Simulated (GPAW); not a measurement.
Settings that the conductance of a Ag chain with one Au atom in line needs. The cell holds 13 atoms: 12 Ag and 1 Au. Its edges and angles: a = 9.000 Å, b = 9.000 Å, c = 34.410 Å, α = 90.0°, β = 90.0°, γ = 90.0°. Regions: left lead, 6 atoms (6 Ag); channel, 1 atom (1 Au); right lead, 6 atoms (6 Ag). Vacuum lies along a and b. The structure is stacked along c, and the current runs across the ab planes. The calculation used GPAW LCAO, PAW setups; Landauer transmission from Green's functions with principal layers (ASE), zero bias (and 1 further level or step) in GPAW 26.7.0, with szp(dzp) basis, LDA, grid spacing 0.2 Å, smearing width 0.1 eV, energies (-2, 2, 0.05) eV, broadening 0.0001 eV, 1×1×3 SCF mesh, 11 k-points along the leads, period 10.64 Å, temperature 300 K, bias (0.1, 0.2, 0.5, 1, 1.5, 2) V in one of its runs. The conductance at the base settings is 0.849 G₀ and the range over the smearing (0.01 to 0.4 eV) is 0.830 to 0.849 G₀. The range over the energy step (0.0125 to 0.2 eV) is 0.847 to 0.849 G₀ and the range over the grid spacing (0.14 to 0.3 Å) is 0.848 to 0.849 G₀. The range over the periods in a principal layer (2 to 5) is 0.848 to 0.884 G₀. It took 17 runs, 11 min in all on 1 thread of Arm Neoverse V2, shared host (the runs of this entry). At the base settings the conductance, averaged at 300 K, is 0.849 G₀. The smearing of the SCF moves the conductance between 0.830 and 0.849 G₀; a narrow width also needs more k-points. The geometry was built from estimated bond lengths and not relaxed, so the numbers describe this model structure. The run had no spin polarisation, so a magnetic state, which chains and small molecules with open shells often have, wasn't tested. Spin-orbit coupling is left out, which matters for the heavy atoms here. The currents use the zero-bias T(E) throughout, which holds only while the bias is small against the distance to the nearest feature.

[Hosts, paths, dates, database ids (printed as entryN), source tags and the programs' standing remarks are cut or masked in the printed files.]
